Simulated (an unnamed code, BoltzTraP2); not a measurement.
# Sc2AsP (invented, CuAu-ordered zincblende type): band edges, effective masses and transport, part 2 of 3

How do electrons and holes move in Sc2AsP (invented, CuAu-ordered zincblende type)? Find the band edges, their curvature and the transport coefficients against doping.

unnamed code; DFT PBEsol, scalar-relativistic, plane waves, PAW.

So far, gap on the ground-state mesh (eV): step 2 (a first look on a coarse mesh) 1.59; step 3 (relaxing cell and atoms) 1.35.

## (4) Relaxing the structure

Gaps and masses hang on the geometry, which is therefore relaxed at this level first.

Input file input.yaml:

```yaml
crystal:
  lattice:
    - [4.2130544208, 0.0, 0.0]
    - [0.0, 4.2130544208, 0.0]
    - [0.0, 0.0, 5.9398218516]
  atoms:
    - { symbol: P, position: [0.0, 0.0, 0.0] }
    - { symbol: As, position: [0.5, 0.5, 0.5] }
    - { symbol: Sc, position: [0.0, 0.5, 0.2405501075] }
    - { symbol: Sc, position: [0.5, 0.0, 0.7594498925] }
kpoints:
  mp_grid: { grid: [6, 6, 6] }
hamiltonian:
  xc: pbesol
scf:
  occupations: { method: gaussian, width: 0.02 }
output:
  forces: true
  stress: true
  eigenvalues: true
  write_density: true
  write_potential: true
  elf: true
  volumetric_format: npy
relax:
  adjacent_minimum: "off"
  f_tol: 0.005
  max_steps: 80
  cell: { stress_tol: 0.05 }
```

On the command line:

```sh
$ dft run input.yaml --threads 2 --pin off --max-ram 5120MiB --backend cpu --events-out ev --progress --plain --runs-dir out
```

Numbers of over 12 decimals in the logs are rounded to 6 here.

The log of the run:

```text
[...]
Crystal: 4 atoms, lattice volume = 105.431 Å³
Basis set: ecut = 420 eV, 2023 PW (Γ), exchange–correlation on 60×60×80 points (8 copies of the dense FFT grid, shifted against one another)
Bands: 26, of which v1, the nominal top of the filled ones, is band 21 counted from 1 (20 counted from 0)
Symmetry: 8 space group operations
[...]
k-points: 40 of 216 (time reversal used)
[...]
SCF iter   1: F=—  HF=-9779.285249 eV  |F-HF|=—  |Δ(HF+E_count)|=         —  Δρ=2.91e-3  dr2=1.27e-2  ethr=1.77e-3  ⟨swp⟩=6.8  Hψ=4456  notcnv=0
[...]
SCF iter   7: F=-9779.281646 eV  HF=-9779.281646 eV  |F-HF|=1.37e-8  |Δ(HF+E_count)|=   3.82e-7  Δρ=5.44e-6  dr2=6.34e-8  ethr=2.38e-10  ⟨swp⟩=13.3  Hψ=8575  notcnv=0
SCF 1 converged in 7 iterations: F = -9779.281646 eV  dr2 = 6.34e-8
[...]
relax step   1: F+E_penalty+E_count = -9779.28164624 eV  Δ(F+E_penalty+E_count) = +0.000e0 eV  max|allowed force component| = 1.112e-3 eV/Å  Δτ_max = 0.0000 Å  P = +0.003 GPa  Ω = 105.431 Å³  (7 SCF iters, dr2 threshold 1.00e-7 eV, accepted)
[...]
SCF iter   6: F=-9779.281646 eV  HF=-9779.281646 eV  |F-HF|=1.82e-12  |Δ(HF+E_count)|=  1.27e-11  Δρ=4.97e-8  dr2=4.44e-12  ethr=1.00e-12  ⟨swp⟩=7.0  Hψ=4690  notcnv=0
SCF 2 converged in 6 iterations: F = -9779.281646 eV  dr2 = 4.44e-12
relax step   2: F+E_penalty+E_count = -9779.28164627 eV  Δ(F+E_penalty+E_count) = -2.283e-8 eV  max|allowed force component| = 1.052e-3 eV/Å  Δτ_max = 0.0000 Å  P = +0.003 GPa  Ω = 105.431 Å³  stress off target by 8.44e-3 GPa  SCF on the basis re-selected at this cell (its energy is not comparable with the rows above)  (6 SCF iters)
basis re-selected at this cell: Δ(F+E_penalty+E_count) = -2.283e-8 eV, ΔP = -0.000 GPa vs the last step (what re-selecting the basis moved, of the pressure what is left beyond the Pulay correction that the steps carried, after the strain that the cell walked since its last selection, with what the two solves' SCF thresholds leave and, on support functions, any second-order correction that the steps lacked; it is no m [...]
SCF converged after 6 iterations
Free energy (F): -9779.281646 eV
[...]
Internal energy: -9779.281646 eV  (E = F + TS)
E sigma→0 (E₀):  -9779.281646 eV
Fermi energy:    6.221483 eV
[...]
--- Forces (eV/Å), atoms counted from 1 ---
  atom   1  P      0.00000000     0.00000000     0.00000000
  atom   2  As     0.00000000     0.00000000     0.00000000
  atom   3  Sc     0.00000000     0.00000000     0.00105197
  atom   4  Sc     0.00000000     0.00000000    -0.00105197
  max |Σ_I F_I| component: 4.34e-17 eV/Å
--- Stress (GPa, compression-positive) ---
        0.008439       0.000000      -0.000000
        0.000000       0.008439       0.000000
       -0.000000       0.000000      -0.007470
  P = ⅓ Tr σ = 0.0031 GPa (0.031 kbar)
--- Band table (eV; the first three rows and the last of 40) ---
  k-point 0: bands = [... 17 lower, 4.9170, 4.9755, 5.5471, 5.5471, 6.9873, 8.3291, 8.3639, 8.6328, ... 1 higher]
  k-point 1: bands = [... 17 lower, 4.9329, 4.9329, 5.4997, 5.4997, 7.0537, 8.2530, 8.3647, 8.9225, ... 1 higher]
  k-point 2: bands = [... 17 lower, 4.9736, 4.9736, 5.3992, 5.3992, 7.2587, 7.9640, 8.4603, 8.8166, ... 1 higher]
  k-point 39: bands = [... 17 lower, 4.4362, 4.4362, 5.3227, 5.3397, 7.0171, 7.2117, 8.2224, 8.2224, ... 1 higher]
--- Relaxed structure (1 steps of the walk, 1 accepted, 1 SCFs on fresh bases) ---
[...]
cell:  # Å, volume = 105.4308 Å³
    - [4.2130544208, 0.0, 0.0]
    - [0.0, 4.2130544208, 0.0]
    - [0.0, 0.0, 5.9398218516]
  atoms:
    - { symbol: P, position: [0.0, 0.0, 0.0] }
    - { symbol: As, position: [0.5, 0.5, 0.500000] }
    - { symbol: Sc, position: [0.0, 0.5, 0.240550] }
    - { symbol: Sc, position: [0.5, 0.0, 0.759450] }
```

The job ended after 6.2 s (2 threads of Intel Xeon 6975P-C (Granite Rapids), shared host; peak memory 0.49 GiB; 12 s of CPU time).

Little changed from the start: no atom moved by 0.005 Å and no cell edge by 0.1 %.

Numbers from this step:

```yaml
free_energy: -9779.2816 eV
pressure: 0.003136 GPa
energy_per_atom: -2444.8204 eV
```

Electrostatic potential energy in the ac plane at fractional y = 0.000, with atoms of P and Sc within 0.2 Å of it. With pseudopotentials it is smooth inside the atoms' cores, unlike the true potential.

Values in eV, 19 rows by 14 columns, each cell a mean:
```
-58 -51 -22  -1   5   4   2   1   3   5   4  -5 -35 -55
-39 -28  -8   2   2  -4  -9 -12  -8  -1   3   0 -15 -33
 -6  -2   3   3  -4 -18 -33 -39 -28 -12  -1   3   1  -3
  6   6   6   2 -10 -34 -54 -57 -50 -23  -5   4   6   6
  9   9   7   1 -12 -39 -58 -59 -55 -26  -6   4   8   9
 10   9   7   2  -7 -26 -46 -52 -40 -17  -3   5   8  10
 10   9   8   5  -1 -11 -20 -24 -18  -7   1   6   9  10
 10  10   9   7   5   1  -2  -3  -1   3   6   8   9  10
 10  10  10   9   8   6   5   5   6   7   8   9  10  10
 10  10  10  10  10   9   9   9   9   9  10  10  10  10
 10  10  10  10  11  10  10  10  10  10  11  10  10  10
 10  10  10  11  11  11  11  11  11  11  11  11  10  10
 10  10  10  11  11  11  11  11  11  11  11  11  10  10
 10  10  10  11  11  11  11  11  11  11  11  11  10  10
  8   8  10  10  11  11  11  11  11  11  11  10   9   8
  0   3   7   9  11  11  11  11  11  11  10   8   5   2
-25 -16  -1   6  10  11  11  11  11  10   9   5  -6 -20
-55 -45 -17   2   8  10  10  10  10   9   7  -3 -29 -50
-59 -56 -28  -2   7   8   8   7   8   8   5  -8 -42 -58
```
Columns run along a (4.2 Å; values clipped at the 3rd and 97th percentile), rows up along c (5.9 Å). Atoms in or near the plane, at fractional coordinates: P at (0.00, 0.00), Sc at (0.50, 0.76).

ELF in the ac plane at fractional y = 0.000, with atoms of P and Sc within 0.2 Å of it. It is the smooth field of the valence electrons, not physical close to the nuclei.

Ten even steps from '0' (0.01) to '9' (0.86), each cell a mean:
```
03997200148971
58984234326997
99952677743799
99624753673489
87315841583157
43104876872013
11001577640001
00000011100000
00000000000000
00000000000000
00000000000000
00000000000000
32100000000123
66420000001356
98752000013688
99875200136899
88987310157898
14898510268972
01798410269950
```
Columns run along a (4.2 Å), rows up along c (5.9 Å). Atoms in or near the plane, at fractional coordinates: P at (0.00, 0.00), Sc at (0.50, 0.76).

Valence density in the ac plane at fractional y = 0.000, with atoms of P and Sc within 0.2 Å of it. It is the smooth field of the valence electrons, not physical close to the nuclei.

Values in e/Å³, 19 rows by 14 columns, each cell a mean:
```
0.3 0.5 0.7 0.5 0.3 0.2 0.2 0.2 0.2 0.2 0.4 0.6 0.7 0.4
0.6 0.7 0.7 0.5 0.3 0.4 0.7 0.8 0.6 0.4 0.4 0.5 0.7 0.7
0.6 0.5 0.4 0.4 0.5 1.5 3.1 3.7 2.6 1.0 0.4 0.4 0.5 0.6
0.3 0.3 0.3 0.3 0.8 3.2 6.0 6.7 5.2 2.0 0.5 0.3 0.3 0.3
0.1 0.1 0.1 0.2 0.9 3.9 6.7 7.3 6.0 2.4 0.5 0.2 0.1 0.1
0.1 0.1 0.1 0.1 0.5 2.4 4.7 5.5 4.1 1.5 0.3 0.1 0.1 0.1
0.0 0.0 0.0 0.1 0.2 0.8 1.7 2.1 1.4 0.5 0.1 0.1 0.0 0.0
0.0 0.0 0.0 0.0 0.1 0.1 0.2 0.3 0.2 0.1 0.1 0.0 0.0 0.0
0.0 0.0 0.0 0.0 0.0 0.1 0.1 0.1 0.1 0.1 0.0 0.0 0.0 0.0
0.0 0.0 0.0 0.0 0.0 0.1 0.1 0.1 0.1 0.0 0.0 0.0 0.0 0.0
0.0 0.0 0.0 0.0 0.0 0.0 0.0 0.0 0.0 0.0 0.0 0.0 0.0 0.0
0.0 0.0 0.0 0.0 0.0 0.0 0.0 0.0 0.0 0.0 0.0 0.0 0.0 0.0
0.1 0.0 0.0 0.0 0.0 0.0 0.0 0.0 0.0 0.0 0.0 0.0 0.0 0.1
0.1 0.1 0.1 0.1 0.0 0.0 0.0 0.0 0.0 0.0 0.0 0.1 0.1 0.1
0.2 0.2 0.1 0.1 0.1 0.0 0.0 0.0 0.0 0.0 0.1 0.1 0.2 0.2
0.5 0.4 0.3 0.2 0.1 0.0 0.0 0.0 0.0 0.1 0.1 0.2 0.3 0.4
0.7 0.6 0.5 0.3 0.1 0.1 0.0 0.0 0.0 0.1 0.2 0.3 0.5 0.7
0.4 0.5 0.6 0.4 0.2 0.1 0.1 0.1 0.1 0.1 0.3 0.5 0.6 0.5
0.1 0.4 0.7 0.5 0.3 0.1 0.1 0.1 0.1 0.2 0.3 0.6 0.6 0.2
```
Columns run along a (4.2 Å), rows up along c (5.9 Å). Atoms in or near the plane, at fractional coordinates: P at (0.00, 0.00), Sc at (0.50, 0.76).

## (5) Tighter thresholds

The runs that follow take small differences, which need a base closer to rest than an ordinary relaxation gives.

input.yaml, the sections that differ from step 4:

```yaml
scf:
  occupations: { method: fixed }
output:
  forces: true
  stress: true
  eigenvalues: true
relax:
  adjacent_minimum: "off"
  f_tol: 0.001
  max_steps: 60
  cell: { stress_tol: 0.01 }
# crystal, kpoints, hamiltonian: as in step 4
```

The log of the run:

```text
[...]
Crystal: 4 atoms, lattice volume = 105.431 Å³
Basis set: ecut = 420 eV, 2023 PW (Γ), exchange–correlation on 60×60×80 points (8 copies of the dense FFT grid, shifted against one another)
Bands: 26, of which v1, the nominal top of the filled ones, is band 21 counted from 1 (20 counted from 0)
Symmetry: 8 space group operations
[...]
k-points: 40 of 216 (time reversal used)
[...]
--- Relaxed structure (4 steps of the walk, 4 accepted, 1 SCFs on fresh bases) ---
[...]
cell:  # Å, volume = 105.4391 Å³
    - [4.216635, 0.0, 0]
    - [0.0, 4.216635, 0.0]
    - [0, 0.0, 5.930204]
  atoms:
    - { symbol: P, position: [0, 0.0, 0] }
    - { symbol: As, position: [0.5, 0.5, 0.500000] }
    - { symbol: Sc, position: [0, 0.5, 0.240541] }
    - { symbol: Sc, position: [0.5, 0.0, 0.759459] }
[key lines of the parts left out:]
SCF converged after 5 iterations
Free energy (F): -9779.281656 eV
Fermi energy:    5.539230 eV
P = ⅓ Tr σ = -0.0030 GPa (-0.030 kbar)
```

The job ended after 14 s (2 threads; peak memory 0.48 GiB).

Step by step:

| step | energy less that of the first step (eV) | largest force component (eV/Å) | pressure (GPa) | volume (Å³) |
| --- | --- | --- | --- | --- |
| 1 | 0.0000 | 0.0011 | 0.00 | 105.43 |
| 2 | 0.0000 | 0.0010 | 0.00 | 105.44 |
| 3 | 0.0000 | 0.0016 | -0.01 | 105.45 |
| 4 | 0.0000 | 0.0010 | 0.00 | 105.44 |
| 5* | 0.0000 | 0.0010 | 0.00 | 105.44 |

Relaxation steps marked * repeat the geometry before them on a plane-wave basis chosen anew for their cell, so energy and pressure can jump there.

Forces are held to the 8 operations that the run works with; a distortion that breaks them can't arise in this run.

| conventional cell, symmetrised | before | after | change |
| --- | --- | --- | --- |
| a (Å) | 4.213 | 4.217 | +0.1 % |
| b (Å) | 4.213 | 4.217 | +0.1 % |
| c (Å) | 5.940 | 5.930 | -0.2 % |
| volume (Å³/atom) | 26.36 | 26.36 | +0.0 % |

Numbers from this step:

```yaml
free_energy: -9779.2817 eV
pressure: -0.003041 GPa
gap_on_the_ground_state_mesh: 1.354 eV
direct_gap_on_the_ground_state_mesh: 1.382 eV
```

## (6) Band mesh and path

A mesh of 14×14×10 points at fixed density shows where the extrema lie and feeds the interpolation.

Input file input.yaml:

```yaml
crystal:
  lattice:
    - [4.2166350442, 0.0, 0.0]
    - [0.0, 4.2166350442, 0.0]
    - [0.0, 0.0, 5.9302040237]
  atoms:
    - { symbol: P, position: [0.0, 0.0, 0.0] }
    - { symbol: As, position: [0.5, 0.5, 0.5] }
    - { symbol: Sc, position: [0.0, 0.5, 0.2405413172] }
    - { symbol: Sc, position: [0.5, 0.0, 0.7594586828] }
kpoints:
  mp_grid: { grid: [6, 6, 6] }
  band_path:
    path:
      - [[0.0, 0.0, 0.0], [0.0, 0.5, 0.0], [0.5, 0.5, 0.0], [0.0, 0.0, 0.0], [0.0, 0.0, 0.5], [0.0, 0.5, 0.5], [0.5, 0.5, 0.5], [0.0, 0.0, 0.5]]
      - [[0.0, 0.5, 0.0], [0.0, 0.5, 0.5]]
      - [[0.5, 0.5, 0.0], [0.5, 0.5, 0.5]]
    npoints: 8
hamiltonian:
  xc: pbesol
scf:
  occupations: { method: gaussian, width: 0.01 }
  n_extra_bands: 10
output:
  eigenvalues: true
  boltztrap: { nscf_kmesh: [14, 14, 10] }
checkpoint:
  read: start.run
  write: ck
  compress: false
  write_wavefunctions: false
  write_every: 100000
```

The log of the run:

```text
Warning: checkpoint.read: basis.xc_grid differs: saved 2, current 1 (points along each axis for each point of the dense box; where the key is left out runs that use forces, runs that use the stress, dielectric runs by a finite field, finite-displacement phonons, runs of phonons.displacement_patterns under a GGA or a meta-GGA, phonons by method: dfpt, dielectric runs by the response, runs on support functions, runs on [...]
[...]
Crystal: 4 atoms, lattice volume = 105.439 Å³
Basis set: ecut = 420 eV, 2039 PW (Γ)
Bands: 31, of which v1, the nominal top of the filled ones, is band 21 counted from 1 (20 counted from 0)
Symmetry: 8 space group operations
[...]
k-points: 40 of 216 (time reversal used)
[...]
SCF iter   1: F=—  HF=-9779.281657 eV  |F-HF|=—  |Δ(HF+E_count)|=         —  Δρ=3.13e-7  dr2=4.51e-11  ethr=8.58e-8  ⟨swp⟩=4.2  Hψ=8667  notcnv=0
eigensolver tolerance schedule: the retry pair's looser diagonalisation over-reported the residual by 799186.77 of it (diagonalisation noise at an unbounded share of the residual, at the tolerance the schedule requests for it); recorded, not acted on — ethr = c·dr2/N_el stays at c = 1.0e-1
[...]
SCF iter   6: F=-9779.281657 eV  HF=-9779.281657 eV  |F-HF|=0.00e0  |Δ(HF+E_count)|=    0.00e0  Δρ=4.31e-9  dr2=9.43e-15  ethr=1.00e-12  ⟨swp⟩=1.7  Hψ=2956  notcnv=0
SCF 1 converged in 6 iterations: F = -9779.281657 eV  dr2 = 9.43e-15
[...]
NSCF: frozen V_eff on 75 k-points
[...]
SCF converged after 6 iterations
Free energy (F): -9779.281657 eV
[...]
Internal energy: -9779.281657 eV  (E = F + TS)
E sigma→0 (E₀):  -9779.281657 eV
Fermi energy:    6.216375 eV
[...]
--- Band table (eV; the first three rows and the last of 40) ---
  k-point 0: bands = [... 17 lower, 4.9152, 4.9775, 5.5392, 5.5392, 6.9907, 8.3228, 8.3682, 8.6356, ... 6 higher]
  k-point 1: bands = [... 17 lower, 4.9308, 4.9308, 5.4923, 5.4923, 7.0572, 8.2576, 8.3587, 8.9270, ... 6 higher]
  k-point 2: bands = [... 17 lower, 4.9706, 4.9706, 5.3928, 5.3928, 7.2628, 7.9692, 8.4551, 8.8140, ... 6 higher]
  k-point 39: bands = [... 17 lower, 4.4368, 4.4368, 5.3227, 5.3386, 7.0197, 7.2138, 8.2183, 8.2183, ... 6 higher]
```

Run time: 13 s. Hardware: 2 threads; peak memory 0.65 GiB.

The electronic bands at the labelled points (eV, zero at the Fermi level of the run; v1 is the highest filled band, c1 the lowest empty one):

| point | v4 | v3 | v2 | v1 | c1 | c2 | c3 | c4 |
| --- | --- | --- | --- | --- | --- | --- | --- | --- |
| Γ | -1.30 | -1.24 | -0.68 | -0.68 | 0.77 | 2.11 | 2.15 | 2.42 |
| halfway | -1.52 | -1.21 | -1.20 | -0.71 | 1.01 | 1.87 | 2.17 | 2.33 |
| X | -1.61 | -1.53 | -1.12 | -0.72 | 1.78 | 1.95 | 2.06 | 2.18 |
| halfway | -1.21 | -1.17 | -0.95 | -0.76 | 1.06 | 1.23 | 2.25 | 2.31 |
| M | -0.72 | -0.72 | -0.71 | -0.70 | 0.68 | 0.86 | 2.39 | 2.39 |
| halfway | -1.84 | -1.03 | -1.02 | -0.88 | 0.88 | 1.35 | 2.04 | 2.43 |
| Γ | -1.30 | -1.24 | -0.68 | -0.68 | 0.77 | 2.11 | 2.15 | 2.42 |
| halfway | -1.27 | -1.27 | -0.77 | -0.77 | 0.93 | 1.91 | 2.19 | 2.66 |
| Z | -1.22 | -1.22 | -0.88 | -0.88 | 1.32 | 1.44 | 2.32 | 2.50 |
| halfway | -1.21 | -1.17 | -1.09 | -0.86 | 1.74 | 1.87 | 2.32 | 2.44 |
| R | -1.20 | -1.01 | -0.98 | -0.85 | 2.28 | 2.37 | 2.38 | 2.38 |
| halfway | -1.68 | -1.41 | -0.89 | -0.89 | 1.52 | 1.69 | 2.14 | 2.17 |
| A | -1.78 | -1.78 | -0.89 | -0.88 | 0.80 | 1.00 | 2.00 | 2.00 |
| halfway | -1.70 | -1.46 | -0.95 | -0.87 | 1.82 | 1.90 | 2.10 | 2.19 |
| Z | -1.22 | -1.22 | -0.88 | -0.88 | 1.32 | 1.44 | 2.32 | 2.50 |
| jump to X | -1.61 | -1.53 | -1.12 | -0.72 | 1.78 | 1.95 | 2.06 | 2.18 |
| halfway | -1.25 | -1.21 | -1.16 | -0.79 | 2.05 | 2.15 | 2.16 | 2.28 |
| R | -1.20 | -1.01 | -0.98 | -0.85 | 2.28 | 2.37 | 2.38 | 2.38 |
| jump to M | -0.72 | -0.72 | -0.71 | -0.70 | 0.68 | 0.86 | 2.39 | 2.39 |
| halfway | -1.13 | -1.13 | -0.81 | -0.80 | 0.74 | 0.94 | 2.12 | 2.12 |
| A | -1.78 | -1.78 | -0.89 | -0.88 | 0.80 | 1.00 | 2.00 | 2.00 |

The path shows an indirect gap of 1.35 eV (valence top at Γ, conduction bottom at M). The least direct gap is 1.38 eV.

## (7) Curvature at the band edges

Central differences along 13 directions give the curvature at each extremum. Two step lengths are used, which the caption names.

input.yaml, the sections that differ from step 6:

```yaml
kpoints:
  mp_grid: { grid: [6, 6, 6] }
output:
  eigenvalues: true
  eigenstates:
    kpoints:
      - [-0.5, -0.5, 0.0]
      - [-0.494631214, -0.5, 0.0]
      - [-0.5, -0.494631214, 0.0]
      - [-0.5, -0.5, 0.00755057]
      - [-0.496203695, -0.496203695, 0.0]
      - [-0.496203695, -0.503796305, 0.0]
      - [-0.496203695, -0.5, 0.005339059]
      - [-0.496203695, -0.5, -0.005339059]
      [... 204 more points cut here ...]
# crystal, hamiltonian, scf, checkpoint: as in step 6
```

The log of the run:

```text
[...]
Crystal: 4 atoms, lattice volume = 105.439 Å³
Basis set: ecut = 420 eV, 2039 PW (Γ)
Bands: 31, of which v1, the nominal top of the filled ones, is band 21 counted from 1 (20 counted from 0)
Symmetry: 8 space group operations
[...]
k-points: 40 of 216 (time reversal used)
[...]
SCF iter   6: F=-9779.281657 eV  HF=-9779.281657 eV  |F-HF|=0.00e0  |Δ(HF+E_count)|=    0.00e0  Δρ=4.31e-9  dr2=9.43e-15  ethr=1.00e-12  ⟨swp⟩=1.7  Hψ=2956  notcnv=0
SCF 1 converged in 6 iterations: F = -9779.281657 eV  dr2 = 9.43e-15
[...]
SCF converged after 6 iterations
Free energy (F): -9779.281657 eV
[...]
Internal energy: -9779.281657 eV  (E = F + TS)
E sigma→0 (E₀):  -9779.281657 eV
Fermi energy:    6.216375 eV
[...]
--- Band table (eV; the first three rows and the last of 40) ---
  k-point 0: bands = [... 17 lower, 4.9152, 4.9775, 5.5392, 5.5392, 6.9907, 8.3228, 8.3682, 8.6356, ... 6 higher]
  k-point 1: bands = [... 17 lower, 4.9308, 4.9308, 5.4923, 5.4923, 7.0572, 8.2576, 8.3587, 8.9270, ... 6 higher]
  k-point 2: bands = [... 17 lower, 4.9706, 4.9706, 5.3928, 5.3928, 7.2628, 7.9692, 8.4551, 8.8140, ... 6 higher]
  k-point 39: bands = [... 17 lower, 4.4368, 4.4368, 5.3227, 5.3386, 7.0197, 7.2138, 8.2183, 8.2183, ... 6 higher]
```

Run time: 12 s. Hardware: 2 threads; peak memory 0.64 GiB.

This step gave:

```
gap                             : 1.354 eV
least direct gap at the extrema : 1.382 eV
```

Principal masses from central differences at 0.008 and 0.03 1/Å; none where several bands meet, where no mass tensor could be fitted or where the gap at the point is too small for a parabola. Band extrema:

| band | point | k1 | k2 | k3 | valleys in the zone | degeneracy | E - E_VBM (eV) | direct gap there (eV) | m1 (m_e) | m2 (m_e) | m3 (m_e) | DOS mass of one valley (m_e) | conductivity mass (m_e) | non-parabolicity (1/eV) |
| --- | --- | --- | --- | --- | --- | --- | --- | --- | --- | --- | --- | --- | --- | --- |
| conduction | M | -0.5 | -0.5 | 0 | 1 | 1 | 1.354 | 1.382 | 2.08 | 2.08 | 2.88 | 2.32 | 2.29 | - |
| conduction | Γ | 0 | 0 | 0 | 1 | 1 | 1.451 | 1.451 | 1.8 | 3.22 | 3.22 | 2.65 | 2.55 | - |
| valence | Γ | 0 | 0 | 0 | 1 | 2 | 0 | 1.451 | - | - | - | - | - | - |
| valence | M | -0.5 | -0.5 | 0 | 1 | 1 | -0.0277 | 1.382 | 1.51 | 1.51 | 2.57 | 1.8 | 1.75 | - |

Cartesian directions of the cell. Directional masses, by row:

| band | point | branch from the edge | offset from the edge (eV) | m along 100 (m_e) | m along 010 (m_e) | m along 001 (m_e) | m along 110 (m_e) | m along 101 (m_e) | m along 011 (m_e) | m along 111 (m_e) |
| --- | --- | --- | --- | --- | --- | --- | --- | --- | --- | --- |
| conduction | M | 1 | 0 | 2.07 | 2.07 | 2.91 | 2.1 | 2.41 | 2.41 | 2.29 |
| conduction | Γ | 1 | 0 | 3.23 | 3.23 | 1.82 | 3.26 | 2.3 | 2.3 | 2.54 |
| valence | Γ | 1 | 0 | 11 | 11 | 2.33 | 1.69 | 3.85 | 3.85 | 1.87 |
| valence | Γ | 2 | 0 | 0.458 | 0.458 | 2.33 | 0.594 | 0.766 | 0.766 | 0.791 |
| valence | M | 1 | 0 | 1.5 | 1.5 | 2.23 | 1.44 | 1.98 | 1.98 | 1.79 |
| valence | M | 2 | 0.0065 | - | - | 2.1 | - | 8.73 | 8.73 | 24.9 |
| valence | M | 3 | 0.0111 | 1.45 | 1.45 | 0.559 | 2.36 | 0.774 | 0.774 | 1.12 |

Band alignment, in eV, zero at the valence-band maximum:

|  | energy (eV) |
| --- | --- |
| conduction M | 1.35 |
| conduction Γ | 1.45 |
| valence Γ | 0.00 |
| valence Γ | 0.00 |
| valence M | -0.03 |
| valence M | -0.03 |
| valence M | -0.04 |

The refined gap is 1.354 eV, within a few meV of the value on the ground-state mesh.

(Part 2 of 3 ends here.)

[Launcher and loader lines and one remark on files are left out of these logs.]

[Logs are printed without paths, hosts, clocks, repeated set-up lines and the standing remarks that a program may print on its own settings, such as how far it seeks lower states.]

[Hosts, paths, dates, database ids (printed as entryN), source tags and the programs' standing remarks are cut or masked in the printed files.]
